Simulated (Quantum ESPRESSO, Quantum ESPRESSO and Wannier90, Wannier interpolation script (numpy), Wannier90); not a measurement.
# 1T ReFCl monolayer: spin Hall conductivity from Wannier functions

How well does 1T ReFCl monolayer turn a charge current into a spin current?

Main program and level: Quantum ESPRESSO and Wannier90; PBE, plane waves, spinors with spin–orbit coupling; Wannier interpolation.

Report form: the programs' logs are mostly left out.

**1. The structure**

The cell holds 3 atoms: 1 Re, 1 F and 1 Cl. Its edges and angles: a = 3.162 Å, b = 3.162 Å, c = 15.580 Å, α = 90.0°, β = 90.0°, γ = 120.0°. own sheet built from covalent radii, 13 A of vacuum; start for a relaxation. Vacuum lies along c.

 

**2. Coarse relaxation**

The built sheet is only a guess, so atoms and in-plane cell are relaxed first, cheaply: no spin–orbit coupling and a coarse mesh. The height of the cell is held.

Contents of relax.in:

```
&control
  calculation = 'vc-relax', prefix = 'w', outdir = './tmp', pseudo_dir = './pseudo', forc_conv_thr = 2e-03, etot_conv_thr = 1e-5, nstep = 45
/
&system
  ibrav = 0, nat = 3, ntyp = 3
  ecutwfc = 76
  occupations = 'smearing', smearing = 'fd', degauss = 0.003675
  nspin = 2
  starting_magnetization(1) = 0.200
/
&electrons
  conv_thr = 1e-09, mixing_beta = 0.4, electron_maxstep = 100
/
&ions
/
&cell
  cell_dofree = '2Dxy', press_conv_thr = 2.0
/
CELL_PARAMETERS angstrom
 3.1624600000 0.0000000000 0.0000000000
 -1.5812300000 2.7387710000 0.0000000000
 0.0000000000 0.0000000000 15.5800000000
ATOMIC_SPECIES
 Re 1.0 Re.upf
 F 1.0 F.upf
 Cl 1.0 Cl.upf
ATOMIC_POSITIONS crystal
 Re 0.0000000000 0.0000000000 0.5164981500
 F 0.3333333300 0.6666666700 0.5746680700
 Cl 0.6666666700 0.3333333300 0.4088337900
K_POINTS automatic
 6 6 1 0 0 0
```

The run is started by

```sh
OMP_NUM_THREADS=1 mpirun -n 4 pw.x -nk 4 -in relax.in > relax.out
```

Elapsed: 4 min, on 4 MPI ranks of Arm Neoverse V2, shared host.

Over 14 geometries the lattice constant goes from 3.162 to 3.157 Å and the thickness between the outer atoms from 2.58 to 2.85 Å; the total force ends at 0.0093 eV/Å.

**3. Relaxation**

A finer mesh and a tighter force limit carry the relaxation on; a new start also renews the basis for the changed cell.

Contents of relax.in:

```
&control
  calculation = 'vc-relax', prefix = 'w', outdir = './tmp', pseudo_dir = './pseudo', forc_conv_thr = 4e-04, etot_conv_thr = 1e-5, nstep = 45
/
&system
  ibrav = 0, nat = 3, ntyp = 3
  ecutwfc = 76
  occupations = 'smearing', smearing = 'fd', degauss = 0.003675
  nspin = 2
  starting_magnetization(1) = 0.200
/
&electrons
  conv_thr = 1e-09, mixing_beta = 0.4, electron_maxstep = 100
/
&ions
/
&cell
  cell_dofree = '2Dxy', press_conv_thr = 0.5
/
CELL_PARAMETERS angstrom
 3.1565825669 0.0000000000 0.0000000000
 -1.5782912834 2.7336806921 0.0000000000
 0.0000000000 0.0000000000 15.5800000000
ATOMIC_SPECIES
 Re 1.0 Re.upf
 F 1.0 F.upf
 Cl 1.0 Cl.upf
ATOMIC_POSITIONS crystal
 Re 0.0000000000 0.0000000000 0.4979611909
 F 0.3333333333 0.6666666667 0.5925379882
 Cl 0.6666666667 0.3333333333 0.4095008309
K_POINTS automatic
 8 8 1 0 0 0
```

It took 3.3 min on 4 MPI ranks.

Over 8 geometries the lattice constant goes from 3.157 to 3.176 Å and the thickness between the outer atoms from 2.85 to 2.82 Å; the total force ends at 0.010 eV/Å.

**4. The state with spin–orbit coupling**

Anomalous and spin Hall currents need spin–orbit coupling here, so the states are spinors from the start. The run fixes the density and the energy scale for the windows of the Wannier step. With the coupling on, the direction of the moments lowers the symmetry and decides which components may be finite.

Starting order: parallel moments, majority spin along (0.00, 0.00, 1.00).

Contents of scf.in:

```
&control
  calculation = 'scf', prefix = 'w', outdir = './tmp', pseudo_dir = './pseudo'
/
&system
  ibrav = 0, nat = 3, ntyp = 3
  ecutwfc = 71
  occupations = 'smearing', smearing = 'fd', degauss = 0.003675
  nbnd = 39
  noncolin = .true., lspinorb = .true.
  starting_magnetization(1) = 0.200, angle1(1) = 0.0000, angle2(1) = 0.0000
/
&electrons
  conv_thr = 1e-09, mixing_beta = 0.4, mixing_mode = 'plain', electron_maxstep = 100
/
CELL_PARAMETERS angstrom
 3.17634481 0.00000000 0.00000000
 -1.58817241 2.75079530 0.00000000
 0.00000000 0.00000000 15.58000000
ATOMIC_SPECIES
 Re 1.0 Re.upf
 F 1.0 F.upf
 Cl 1.0 Cl.upf
ATOMIC_POSITIONS crystal
 Re -0.00000000 -0.00000000 0.49829504
 F 0.33333333 0.66666667 0.59150005
 Cl 0.66666667 0.33333333 0.41020492
K_POINTS automatic
 8 8 1 0 0 0
```

The run is started by

```sh
OMP_NUM_THREADS=1 mpirun -n 4 pw.x -nk 4 -in scf.in > scf.out
```

Elapsed: 8.4 min, on 4 MPI ranks; 34 min of CPU time.

Read from the output:

```
Fermi energy           : 1.639 eV
magnetization          : 0, 0, 0 μB
absolute magnetization : 0 μB
```

Spin moment in the sphere by atom:

```csv
atom,x (μB),y (μB),z (μB),size
Re1,0.0000,0.0000,0.0001,0.0001
F2,0.0000,0.0000,0.0000,0.0000
Cl3,0.0000,0.0000,0.0000,0.0000
```

The moments are lost.

**5. States along a path**

A path that lies mostly off the mesh serves as the test of the interpolation.

Contents of bands.in:

```
&control
  calculation = 'bands', prefix = 'w', outdir = './tmp', pseudo_dir = './pseudo', verbosity = 'low'
/
&system
  ibrav = 0, nat = 3, ntyp = 3
  ecutwfc = 71
  occupations = 'smearing', smearing = 'fd', degauss = 0.003675
  nbnd = 39
  noncolin = .true., lspinorb = .true.
  starting_magnetization(1) = 0.200, angle1(1) = 0.0000, angle2(1) = 0.0000
/
&electrons
  conv_thr = 1e-09, mixing_beta = 0.4, mixing_mode = 'plain', electron_maxstep = 100, diago_full_acc = .true.
/
CELL_PARAMETERS angstrom
 3.17634481 0.00000000 0.00000000
 -1.58817241 2.75079530 0.00000000
 0.00000000 0.00000000 15.58000000
ATOMIC_SPECIES
 Re 1.0 Re.upf
 F 1.0 F.upf
 Cl 1.0 Cl.upf
ATOMIC_POSITIONS crystal
 Re -0.00000000 -0.00000000 0.49829504
 F 0.33333333 0.66666667 0.59150005
 Cl 0.66666667 0.33333333 0.41020492
K_POINTS crystal_b
4
 0.00000000 0.00000000 0.00000000 10
 0.50000000 0.00000000 0.00000000 10
 0.33333333 0.33333333 0.00000000 10
 0.00000000 0.00000000 0.00000000 10
```

The run is started by

```sh
OMP_NUM_THREADS=1 mpirun -n 4 pw.x -nk 4 -in bands.in > bands.out
```

Wall time 1.8 min (4 MPI ranks).

**6. States on the Wannier mesh**

This interface needs every point of a uniform mesh, without symmetry, and many empty states for the outer window.

Contents of nscf.in:

```
&control
  calculation = 'nscf', prefix = 'w', outdir = './tmp', pseudo_dir = './pseudo', verbosity = 'low'
/
&system
  ibrav = 0, nat = 3, ntyp = 3
  ecutwfc = 71
  occupations = 'smearing', smearing = 'fd', degauss = 0.003675
  nbnd = 102
  noncolin = .true., lspinorb = .true.
  starting_magnetization(1) = 0.200, angle1(1) = 0.0000, angle2(1) = 0.0000
  nosym = .true., noinv = .true.
/
&electrons
  conv_thr = 1e-09, mixing_beta = 0.4, mixing_mode = 'plain', electron_maxstep = 100, diago_full_acc = .true.
/
CELL_PARAMETERS angstrom
 3.17634481 0.00000000 0.00000000
 -1.58817241 2.75079530 0.00000000
 0.00000000 0.00000000 15.58000000
ATOMIC_SPECIES
 Re 1.0 Re.upf
 F 1.0 F.upf
 Cl 1.0 Cl.upf
ATOMIC_POSITIONS crystal
 Re -0.00000000 -0.00000000 0.49829504
 F 0.33333333 0.66666667 0.59150005
 Cl 0.66666667 0.33333333 0.41020492
K_POINTS crystal
25
 0.0000000000 0.0000000000 0.0000000000 0.04000000
 0.0000000000 0.2000000000 0.0000000000 0.04000000
 0.0000000000 0.4000000000 0.0000000000 0.04000000
 ... (the rest of the uniform mesh)
```

The run is started by

```sh
OMP_NUM_THREADS=1 mpirun -n 4 pw.x -nk 4 -in nscf.in > nscf.out
```

It took 5.2 min on 4 MPI ranks; 21 min of CPU time.

**7. Overlaps, projections and spin matrices**

Overlaps between neighbouring points give spreads and the position operator; the spin matrices serve the spin current.

Contents of pw2wan.in:

```
&inputpp
  outdir = './tmp', prefix = 'w', seedname = 'w'
  write_mmn = .true., write_amn = .true., write_spn = .true., spn_formatted = .true.
/
```

The run is started by

```sh
OMP_NUM_THREADS=1 mpirun -n 4 pw2wannier90.x -in pw2wan.in > pw2wannier90.out
```

Run time: 35 s. Hardware: 4 MPI ranks.

**8. Wannier90**

The subspace is chosen for smoothness across the zone with the frozen states kept; with no localisation steps the functions are the projections of the trial orbitals on that subspace.

Contents of w.win:

```
num_wann = 28
num_bands = 94
exclude_bands = 1-8
dis_win_max = 23.91
dis_froz_max = 4.28
dis_num_iter = 100
dis_conv_tol = 1e-7
dis_mix_ratio = 0.8
num_iter = 0
conv_tol = 1e-6
conv_window = 4
num_print_cycles = 50
guiding_centres = true
spinors = true
spn_formatted = true
write_u_matrices = true
begin projections
f=-0.000000,-0.000000,0.498295:s;d
f=0.333333,0.666667,0.591500:s;p
f=0.666667,0.333333,0.410205:s;p
end projections
begin unit_cell_cart
ang
 3.17634481 0.00000000 0.00000000
 -1.58817241 2.75079530 0.00000000
 0.00000000 0.00000000 15.58000000
end unit_cell_cart
begin atoms_frac
Re -0.00000000 -0.00000000 0.49829504
F 0.33333333 0.66666667 0.59150005
Cl 0.66666667 0.33333333 0.41020492
end atoms_frac
mp_grid = 5 5 1
begin kpoints
 0.0000000000 0.0000000000 0.0000000000
 0.0000000000 0.2000000000 0.0000000000
 0.0000000000 0.4000000000 0.0000000000
 ... (the rest of the uniform mesh)
end kpoints
```

The run is started by

```sh
OMP_NUM_THREADS=1 mpirun -n 4 wannier90.x w > wannier90.out
```

Wannier90's subspace iteration was stopped at its cap, which is common practice; the check of the interpolation is the first test of the model.

This step gave:

```yaml
gauge_invariant_spread: 27.48 Å²
diagonal_spread: 0.2237 Å²
off_diagonal_spread: 8.192 Å²
total_spread: 35.89 Å²
```

**9. Check of the interpolation**

Before any sum the model is held against the path.

Contents of w.win:

```
(the same file with)
geninterp = true
```

The run is started by

```sh
OMP_NUM_THREADS=1 postw90.x w > geninterp.out
```

Wannier model against the run's bands. Electronic bands along the path, in eV, zero at the Fermi level; # counts the bands kept:

| point | #8 | #9 | #10 | #11 | #12 | #13 | #14 | #15 |
| --- | --- | --- | --- | --- | --- | --- | --- | --- |
| Γ | -1.99 | -1.99 | -1.63 | -1.63 | 0.74 | 0.74 | 0.81 | 0.81 |
| halfway | -1.63 | -1.17 | -1.03 | -0.74 | 0.36 | 0.69 | 1.17 | 1.34 |
| M | -0.01 | 0.00 | 0.46 | 0.46 | 1.46 | 1.47 | 1.89 | 1.89 |
| halfway | -0.70 | -0.31 | -0.15 | 0.19 | 0.96 | 1.13 | 2.16 | 2.38 |
| K | -1.28 | -0.99 | -0.78 | -0.56 | 0.72 | 0.88 | 2.39 | 2.62 |
| halfway | -2.07 | -1.81 | -0.55 | -0.09 | 0.67 | 0.83 | 1.01 | 1.22 |
| Γ | -1.99 | -1.99 | -1.63 | -1.63 | 0.74 | 0.74 | 0.81 | 0.81 |

The same for DFT:

| point | #8 | #9 | #10 | #11 | #12 | #13 | #14 | #15 |
| --- | --- | --- | --- | --- | --- | --- | --- | --- |
| Γ | -1.99 | -1.99 | -1.63 | -1.63 | 0.74 | 0.74 | 0.81 | 0.81 |
| M | 0.07 | 0.07 | 0.55 | 0.55 | 1.43 | 1.43 | 1.53 | 1.53 |
| K | -1.29 | -0.96 | -0.84 | -0.63 | 0.76 | 0.94 | 2.59 | 2.76 |
| Γ | -1.99 | -1.99 | -1.63 | -1.63 | 0.74 | 0.74 | 0.81 | 0.81 |

Numbers from this step:

- miss along the path near the Fermi energy, r.m.s.: 0.0447 eV
- miss along the path near the Fermi energy, largest: 0.2163 eV

**10. Sums over the zone**

The spin Berry curvature peaks sharply where spin–orbit coupling splits states near the Fermi energy, so the sum is repeated on finer meshes, and a temperature smooths the occupation step.

A script takes Wannier90's subspace and gauge as they are, with no iterations of its own, and reads the exact spin matrices. Pairs of states closer than 0.02 eV are damped in the spin and orbital sums (the key broadening serves the optics alone). Meshes are rounded to multiples of the Wannier mesh, and the results are averaged over the point group, which imposes its zeros and equalities. The cell holds 15.6 Å along the normal, vacuum included. Logs give S/cm of that cell; tables and results give the sheet's conductance, and components with a current or field along the normal have no meaning. The axis is that of the majority spin, which the programs print as a positive magnetization.

Contents of berry.in:

```
seed = w
model = wannier90
reduce_mesh = true
fermi_energy = 1.63881
temperature = 100
threads = 4
electrons = 21
meshes = 60 60 1  125 125 1  190 190 1
outer_window = -23.2 23.91
frozen_window = -23.2 4.28
broadening = 0.05
plane = -0.5 -0.5 -0.0  1 0 0  0 1 0
plane_points = 61
node_window = 0.2
node_mesh = 14
```

The run is started by

```sh
python berry.py berry.in
```

Run time: 6 s. Hardware: 4 threads; peak memory 0.19 GiB; 15 s of CPU time.

The model follows the run's bands within 1.5 eV of the Fermi energy to 45 meV r.m.s. and 216 meV at worst, inside the 50 and 400 meV that were set as limits.

On the meshes from coarse to fine the spin Hall component z:xy at 100 K reads 0.845, 0.847 and 0.845 (hbar/e) e²/h. The last step changes it by under 1 %, so at the Fermi energy the sum has settled for this model.

T = 100 K, mesh [190, 190, 1]. The spin Hall conductivity, z:xy by shift of the Fermi energy, zero at the neutral filling:

| shift of the Fermi energy (eV) | spin Hall conductivity, z:xy ((hbar/e) e²/h) |
| --- | --- |
| -1.50 | -0.65 |
| -1.40 | -0.255 |
| -1.30 | -0.519 |
| -1.20 | -0.04 |
| -1.10 | 0.023 |
| -1.00 | 0.123 |
| -0.90 | 0.316 |
| -0.80 | 0.417 |
| -0.65 | 0.487 |
| -0.55 | 0.559 |
| -0.45 | 0.617 |
| -0.35 | 0.717 |
| -0.25 | 0.758 |
| -0.15 | 0.757 |
| -0.05 | 0.808 |
| 0.00 | 0.845 |
| 0.05 | 1.08 |
| 0.15 | 1.07 |
| 0.25 | 1.25 |
| 0.35 | 1.32 |
| 0.45 | 0.301 |
| 0.55 | 0.263 |
| 0.65 | 0.477 |
| 0.80 | 1.45 |
| 0.90 | 1.13 |
| 1.00 | 0.128 |
| 1.10 | -0.318 |
| 1.20 | -0.302 |
| 1.30 | -0.557 |
| 1.40 | -1.39 |
| 1.50 | -0.519 |

Sign(Ω) log10(1 + |Ω|/Å²), Ω along z of the filled states over k along [1.0, 0.0, 0.0] and k along [0.0, 1.0, 0.0].

Ten even steps from '0' (-1.08) to '9' (1.08), each cell a mean:
```
476665555566577324433344332623
236555555555556324911233321583
344476544445666344411344433133
334245555555555333333243334223
444344555555555443444334334334
444544445555555444454443334334
444545444444444444445444322134
344545444544444554444544431023
344445444555444555444444433893
344344444555544555544444334333
234244444555554555555444424323
776565555444444444444455557567
666566555554444554444455556556
601665555555444555444555455556
679865554555544555554555454555
568776555455555555554555454555
566566655545555444444455554555
566566566555655444444444555555
677566657666666444444444457556
668665556885556333455554325556
614876667880576344444444444367
773766556665577324334444433326
```
Columns: k along [1.0, 0.0, 0.0] from -0.5 to 0.5; rows upwards: k along [0.0, 1.0, 0.0] from -0.5 to 0.5.

**11. A check by hand**

The log gives 210.0 (ħ/e) × S/cm for a cell 15.58 Å high. A sheet's conductance is that value times the height: 210.0 S/cm × 15.58×10⁻⁸ cm = 3.272×10⁻⁵ S. One quantum is e²/h = 3.874×10⁻⁵ S, so the sheet carries 0.845 (ħ/e) × e²/h, whatever the vacuum.

**12. Summary of results**

* state: non-magnetic
* spin Hall conductivity z:xy (spin:current,field) at 100 K: 0.845 (hbar/e) e²/h
* Wannier functions: 28, miss along the path 45 meV r.m.s. near the Fermi energy

**Reading.** The spin Hall conductivity z:xy is 0.845 (hbar/e) e²/h. Within ±1.0 eV this spin Hall component is largest in size, about 1.4, with the Fermi energy shifted by 0.80 eV; away from zero shift the mesh wasn't checked. The curvature on the map reaches about 109 Å². Only the intrinsic part is computed; wherever there are carriers, scattering adds side-jump and skew parts of either sign. The typed moments were lost or fell under 0.15 μB, so the values are those of a state taken as non-magnetic.

[Logs and program files are shortened in this print: banners, set-up blocks, solver, clock and traceback lines can be left out without a mark of their own.]

[Logs are printed without paths, hosts, clocks, repeated set-up lines and the standing remarks that a program may print on its own settings, such as how far it seeks lower states.]

[Hosts, paths, dates, database ids (printed as entryN), source tags and the programs' standing remarks are cut or masked in the printed files.]

[Where a cell is said to come from a database of computed structures, the database is the Materials Project.]

[Lattice constants of own cells that a recipe calls measured were typed without a cited source.]

[This study's Quantum ESPRESSO runs used version 7.5.]
